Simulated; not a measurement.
## Ionisation potential and electron affinity of CF (chair-type functionalised monolayer)

Aim: where the band edges of CF (chair-type functionalised monolayer) lie below the vacuum, level by level.

Main program and level: unnamed code; density functionals and G0W0, plane waves, PAW, Coulomb interaction cut off across the vacuum.

Report form: the programs' logs are mostly left out.

## (1) The structure

The cell holds 4 atoms: 2 C and 2 F. Its edges and angles: a = 2.606 Å, b = 2.606 Å, c = 29.700 Å, α = 90.0°, β = 90.0°, γ = 120.0°. Vacuum lies along c.

The structure was relaxed with PBE. The runs that relaxed it are not among those shown. The Coulomb interaction is cut off across the vacuum.

## (2) PBE, 9×9×1 mesh

The cheap functional maps the bands first; the places of the edges decide which points the dearer methods must see.

This step: DFT, PBE, plane waves, PAW; PAW set soft_1.

input.yaml reads:

```yaml
crystal:
  lattice:
    - [2.6060243883, 0.0, 0.0]
    - [-1.3030121942, 2.2568833232, 0.0]
    - [0.0, 0.0, 29.7]
  atoms:
    - { symbol: C, position: [0.3333333333, 0.6666666667, 0.5082879052] }
    - { symbol: C, position: [0.6666666667, 0.3333333333, 0.4917120948] }
    - { symbol: F, position: [0.3333333333, 0.6666666667, 0.554508007] }
    - { symbol: F, position: [0.6666666667, 0.3333333333, 0.445491993] }
  periodic: [true, true, false]
kpoints:
  mp_grid: { grid: [9, 9, 1] }
  band_path:
    path:
      - [0, 0, 0]
      - [0.5, 0, 0]
      - [0.3333333333333, 0.3333333333333, 0]
      - [0, 0, 0]
    npoints: 10
hamiltonian:
  xc: pbe
  pseudopotentials: { kind: paw, paw: { folder: soft_1 } }
scf:
  occupations: { method: fermi_dirac, width: 0.02 }
  n_extra_bands: 5
output:
  eigenvalues: true
  write_density: true
  write_potential: true
  elf: true
  volumetric_format: npy
```

Command:

```sh
> dft run input.yaml --threads 3 --pin off --max-ram 92160MiB --backend cuda --events-out ev --progress --plain --runs-dir out --devices 1 --max-vram 13GiB
```

Elapsed: 6.5 s, on 1 × NVIDIA H100 80GB HBM3 (shared by 6 runs) with 3 threads of AMD EPYC 7R13 (Zen 3), shared host; peak memory 0.92 GiB; 5 s of CPU time.

This step gave:

```yaml
filled_bands: 11
gap: 3.205 eV
valence_top_at: Γ
conduction_bottom_at: Γ
least_direct_gap: 3.205 eV
cell_height: 29.7 Å
thickness_between_outer_atoms: 3.238 Å
ionisation_potential_top_face: 7.714 eV
electron_affinity_top_face: 4.509 eV
```

The gap is direct, at Γ.

The planar mean of the electrostatic potential energy by height above the sheet's middle:

height above the sheet's middle (Å), planar mean of the electrostatic potential energy (eV) and a bar from the least value:
```
       -4        0.0 ##############################
       -3       -0.1 ##############################
       -2       -7.3 ######################
       -1       -8.7 ####################
        0      -26.2 
        1       -8.7 ####################
        2       -7.3 ######################
        3       -0.1 ##############################
        4        0.0 ##############################
```

## (3) r2SCAN, 12×12×1 mesh

r2SCAN sits between gradient functionals and hybrids in what it does to gaps, at little more than semilocal cost.

This step: DFT, r2SCAN, plane waves, PAW; PAW set soft_1.

input.yaml reads:

```yaml
crystal:
  lattice:
    - [2.6060243883, 0.0, 0.0]
    - [-1.3030121942, 2.2568833232, 0.0]
    - [0.0, 0.0, 29.7]
  atoms:
    - { symbol: C, position: [0.3333333333, 0.6666666667, 0.5082879052] }
    - { symbol: C, position: [0.6666666667, 0.3333333333, 0.4917120948] }
    - { symbol: F, position: [0.3333333333, 0.6666666667, 0.554508007] }
    - { symbol: F, position: [0.6666666667, 0.3333333333, 0.445491993] }
  periodic: [true, true, false]
kpoints:
  mp_grid: { grid: [12, 12, 1] }
  band_path:
    path: [[0.0, 0.0, 0.0], [0.5, 0.0, 0.0], [0.3333333333, 0.3333333333, 0.0]]
    npoints: 1
hamiltonian:
  xc: r2scan
  pseudopotentials: { kind: paw, paw: { folder: soft_1 } }
scf:
  occupations: { method: fixed }
  n_extra_bands: 5
output:
  eigenvalues: true
```

The job ended after 18 s (1 × NVIDIA H100 80GB HBM3 (shared by 6 runs) with 3 threads; peak memory 1.1 GiB).

Numbers from this step:

```yaml
gap: 3.672 eV
valence_top_at: Γ
conduction_bottom_at: Γ
least_direct_gap: 3.672 eV
cell_height: 29.70 Å
thickness_between_outer_atoms: 3.238 Å
ionisation_potential_top_face: 8.041 eV
electron_affinity_top_face: 4.369 eV
```

The gap stands +0.47 eV against PBE.

## (4) HSE06, 9×9×1 mesh

The screened hybrid is the usual rung above semilocal functionals: a quarter of exact exchange, cut off beyond a few ångström.

This step: DFT, HSE06, plane waves, PAW; PAW set soft_1.

Edit input.yaml of step 3 so:

```diff
@@ -12,3 +12,3 @@
 kpoints:
-  mp_grid: { grid: [12, 12, 1] }
+  mp_grid: { grid: [9, 9, 1] }
   band_path:
@@ -17,3 +17,3 @@
 hamiltonian:
-  xc: r2scan
+  xc: hse06
   pseudopotentials: { kind: paw, paw: { folder: soft_1 } }
@@ -22,2 +22,3 @@
   n_extra_bands: 5
+  convergence: { dr2_threshold: 1.0e-10 }
 output:
```

Wall time 25 s (1 × NVIDIA H100 80GB HBM3 (shared by 6 runs) with 3 threads); peak memory 1.5 GiB.

Numbers from this step:

- gap: 4.946 eV
- valence top at: Γ
- conduction bottom at: Γ
- least direct gap: 4.946 eV
- ionisation potential (top face): 8.913 eV
- electron affinity (top face): 3.968 eV

The gap stands +1.74 eV against PBE.

## (5) PBE0, 9×9×1 mesh

PBE0 keeps its quarter of exact exchange at all distances, which suits crystals with ε∞ near 4 best.

This step: DFT, PBE0, plane waves, PAW; PAW set soft_1.

Edit input.yaml of step 4 so:

```diff
@@ -17,3 +17,3 @@
 hamiltonian:
-  xc: hse06
+  xc: pbe0
   pseudopotentials: { kind: paw, paw: { folder: soft_1 } }
@@ -22,3 +22,2 @@
   n_extra_bands: 5
-  convergence: { dr2_threshold: 1.0e-10 }
 output:
```

Wall time 28 s (1 × NVIDIA H100 80GB HBM3 (shared by 6 runs) with 3 threads); peak memory 1.5 GiB.

This step gave:

```yaml
gap: 5.709 eV
valence_top_at: Γ
conduction_bottom_at: Γ
least_direct_gap: 5.709 eV
ionisation_potential_top_face: 9.310 eV
electron_affinity_top_face: 3.602 eV
```

The gap stands +2.50 eV against PBE.

## (6) G0W0@PBE, 86 bands, 9×9×1 mesh

Now the one-shot GW correction: screening in the RPA, then the self-energy of the levels asked for. This step takes PAW set soft_1 files.

This step: G0W0 on PBE, plane waves, PAW; PAW set soft_1.

Edit input.yaml of step 5 so:

```diff
@@ -13,7 +13,4 @@
   mp_grid: { grid: [9, 9, 1] }
-  band_path:
-    path: [[0.0, 0.0, 0.0], [0.5, 0.0, 0.0], [0.3333333333, 0.3333333333, 0.0]]
-    npoints: 1
 hamiltonian:
-  xc: pbe0
+  xc: pbe
   pseudopotentials: { kind: paw, paw: { folder: soft_1 } }
@@ -21,4 +18,7 @@
   occupations: { method: fixed }
-  n_extra_bands: 5
-output:
-  eigenvalues: true
+gw:
+  n_empty_bands: 75
+  ecut_chi: 33.0
+  qp_bands: [v2, c2]
+  qp_kpoints: band_edges
+  screening: { model: contour_deformation }
```

Run time: 20 s. Hardware: 1 × NVIDIA H100 80GB HBM3 (shared by 6 runs) with 3 threads; peak memory 1.1 GiB.

This step gave:

| Item | Value |
| --- | --- |
| bands summed | 86 |
| plane waves in the screening matrix | 81 |
| G0W0 gap on the mesh | 7.083 eV |
| k of the valence top | 0, 0, 0 |
| k of the conduction bottom | 0, 0, 0 |
| starting gap on the mesh | 3.205 eV |
| least direct G0W0 gap on the computed points | 7.083 eV |

The gap on the mesh goes from 3.20 eV to 7.08 eV, a correction of +3.88 eV. Between the two edge states, bare exchange in place of the xc potential would open the gap by 10.10 eV, and correlation takes back 6.22 eV.

## (7) G0W0@PBE, 223 bands, 9×9×1 mesh

Another rung: the empty bands reach about as high as the screening cutoff, so the two stay in balance.

Edit input.yaml of step 6 so:

```diff
@@ -19,4 +19,4 @@
 gw:
-  n_empty_bands: 75
-  ecut_chi: 33.0
+  n_empty_bands: 212
+  ecut_chi: 66.0
   qp_bands: [v2, c2]
```

Run time: 51 s. Hardware: 1 × NVIDIA H100 80GB HBM3 (shared by 6 runs) with 3 threads; peak memory 1.3 GiB.

This step gave:

| Property | Result |
| --- | --- |
| bands summed | 223 |
| plane waves in the screening matrix | 213 |
| G0W0 gap on the mesh | 6.726 eV |
| k of the valence top | 0, 0, 0 |
| k of the conduction bottom | 0, 0, 0 |
| starting gap on the mesh | 3.205 eV |
| least direct G0W0 gap on the computed points | 6.726 eV |

Against the run with 9×9×1 mesh, 75 empty bands, screening to 33 eV, PAW set soft_1 files, the gap moves by −0.36 eV.

## (8) G0W0@PBE, 468 bands, 9×9×1 mesh

Edit input.yaml of step 7 so:

```diff
@@ -18,5 +18,6 @@
   occupations: { method: fixed }
+  convergence: { dr2_threshold: 1.0e-10 }
 gw:
-  n_empty_bands: 212
-  ecut_chi: 66.0
+  n_empty_bands: 457
+  ecut_chi: 110.0
   qp_bands: [v2, c2]
```

It took 31 s on 1 × NVIDIA H100 80GB HBM3 (shared by 6 runs) with 3 threads; peak memory 1.9 GiB; 53 s of CPU time.

Numbers from this step:

```
bands summed                                 : 468
plane waves in the screening matrix          : 447
G0W0 gap on the mesh                         : 6.809 eV
k of the valence top                         : 0, 0, 0
k of the conduction bottom                   : 0, 0, 0
starting gap on the mesh                     : 3.205 eV
least direct G0W0 gap on the computed points : 6.809 eV
```

Against the run with 9×9×1 mesh, 212 empty bands, screening to 66 eV, PAW set soft_1 files, the gap moves by +0.08 eV.

## (9) G0W0@PBE, 851 bands, 9×9×1 mesh

Edit input.yaml of step 8 so:

```diff
@@ -18,6 +18,5 @@
   occupations: { method: fixed }
-  convergence: { dr2_threshold: 1.0e-10 }
 gw:
-  n_empty_bands: 457
-  ecut_chi: 110.0
+  n_empty_bands: 840
+  ecut_chi: 165.0
   qp_bands: [v2, c2]
```

Elapsed: 78 s, on 1 × NVIDIA H100 80GB HBM3 (shared by 6 runs) with 3 threads; peak memory 3.5 GiB.

Numbers from this step:

| Item | Value |
| --- | --- |
| bands summed | 851 |
| plane waves in the screening matrix | 861 |
| G0W0 gap on the mesh | 6.937 eV |
| k of the valence top | 0, 0, 0 |
| k of the conduction bottom | 0, 0, 0 |
| starting gap on the mesh | 3.205 eV |
| least direct G0W0 gap on the computed points | 6.937 eV |

Against the run with 9×9×1 mesh, 457 empty bands, screening to 110 eV, PAW set soft_1 files, the gap moves by +0.13 eV.

## (10) Edges on one scale

Energies in eV below the vacuum level of the top face. Times are wall times on 1 × NVIDIA H100 80GB HBM3 (shared by 6 runs) with 3 threads of AMD EPYC 7R13 (Zen 3), shared host, good to a factor of about two.

```csv
level,mesh,ionisation potential,electron affinity,difference,time
PBE,9×9×1,7.71,4.51,3.20,6.5 s
r2SCAN,12×12×1,8.04,4.37,3.67,18 s
HSE06,9×9×1,8.91,3.97,4.95,25 s
PBE0,9×9×1,9.31,3.60,5.71,28 s
"G0W0@PBE, 86 bands",9×9×1,9.13,2.05,7.08,20 s
"G0W0@PBE, 223 bands",9×9×1,9.06,2.34,6.73,51 s
"G0W0@PBE, 468 bands",9×9×1,9.32,2.51,6.81,31 s
"G0W0@PBE, 851 bands",9×9×1,9.56,2.62,6.94,78 s
```

## (11) What came out

```
PBE                                           : IP 7.71 eV, EA 4.51 eV
r2SCAN                                        : IP 8.04 eV, EA 4.37 eV
HSE06                                         : IP 8.91 eV, EA 3.97 eV
PBE0                                          : IP 9.31 eV, EA 3.60 eV
G0W0@PBE, 851 bands (short of the band limit) : IP 9.56 eV, EA 2.62 eV
estimated G0W0 limit                          : IP 9.85 eV, EA 2.75 eV
known limits                                  : not at the basis limit; coarse mesh for a sheet
```

In words: From 86 to 851 bands the ionisation potential grows by +0.43 eV while the gap changes by −0.15 eV. A line in one over the bands estimates limits of 9.85 eV and 2.75 eV; the pair below gives 9.55 eV for the first, so the estimate is still climbing and is likely low. Against PBE, G0W0 at that limit moves the valence edge by −2.13 eV and the conduction edge by +1.76 eV. Absolute G0W0 levels, the valence edge above all, usually converge more slowly with bands than the gap, and all values hold for this one mesh. The mesh in the plane is coarse for a sheet; gap and any exciton binding can still move on denser ones.

[Paths, hosts, dates, memory and timing lines, banners, echoed tables and standing remarks are left out of the program output.]

[Logs are printed without paths, hosts, clocks, repeated set-up lines and the standing remarks that a program may print on its own settings, such as how far it seeks lower states.]

[Runs of the session that timed out or met a known fault of the program may be left out.]

[Cells called generated may have been cut or substituted from an entry of the Crystallography Open Database or the Materials Project.]

[Hosts, paths, dates, database ids (printed as entryN), source tags and the programs' standing remarks are cut or masked in the printed files.]
